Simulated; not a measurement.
Some values are withheld and marked by numbers in brackets.

**Lattice dynamics of LaScSeO2 (built on the sites of a database entry of La2SeO2)**

It takes space group P3m1 (No. 156, trigonal). The conventional cell has a = 3.846 Å, b = 3.846 Å, c = 6.684 Å, α = 90.00°, β = 90.00°, γ = 120.00°. Nearest to La lie 4 O at 2.34 to 2.36 Å and 3 Se at 3.06 Å. Nearest to Sc lie 4 O at 2.06 to 2.26 Å and 3 Se at 2.85 Å. Nearest to Se lie 3 Sc at 2.85 Å and 3 La at 3.06 Å. O has 3 Sc at 2.26 Å and 1 La at 2.36 Å nearest. Nearest to O lie 1 Sc at 2.06 Å and 3 La at 2.34 Å. Farther neighbours and most contacts between anions are not listed.

```yaml
method: DFT PBEsol, scalar-relativistic, plane waves, PAW
program: unnamed code
settings_of_one_run: cutoff 420 eV, 9×9×4 k-mesh, 3×3×2 q-mesh, fixed occupations
cost: 2 runs, 14 min in all on 8 threads of Arm Neoverse N1, shared host (the runs of this entry)
notes: The structure was built from a prototype and need not be the compound’s stable phase. The program’s warnings: phonon interpolation lacks quadrupole term and vibrations at or below zero. The program warns that the interpolation holds no quadrupole term, so branches close to Γ can be off in this crystal. Spin-orbit coupling is left out, which can matter for the heavy elements here. The starting cell was built on a prototype and not taken from a measurement, so the phase need not exist. These are harmonic frequencies at zero temperature: anharmonic shifts, linewidths and thermal expansion are left out.
space_group_within_0p01_a: P3m1
volume_per_atom: 17.1 Å³
gap_on_the_k_mesh: 1.94 eV
highest_optical_mode_at_the_zone_centre_no_lo_to_term: [1]
top_of_the_zone_centre_spectrum_with_the_field: 595 cm⁻¹
lowest_optical_zone_centre_mode: 125 cm⁻¹
mean_high_frequency_dielectric_constant: 6.51
mean_static_dielectric_constant: 21.7
largest_born_charge_third_of_the_trace: 4.20 e
lowest_mode_on_the_q_mesh_acoustic_modes_at_gamma_apart: -66.9 cm⁻¹
highest_frequency_on_the_path_or_at_a_solved_wavevector: 596 cm⁻¹
imaginary_modes_on_the_3x3x2_q_mesh: yes
```

Fill in the bracketed values.

[1] highest optical mode at the zone centre (no LO-TO term) (LaScSeO2 (built on the sites of a database entry of La2SeO2)): 454 cm⁻¹. Without the field, the optical modes at Γ span 125 to 454 cm⁻¹.

[Logs are printed without paths, hosts, clocks, repeated set-up lines and the standing remarks that a program may print on its own settings, such as how far it seeks lower states.]

[Hosts, paths, dates, database ids (printed as entryN), source tags and the programs' standing remarks are cut or masked in the printed files.]
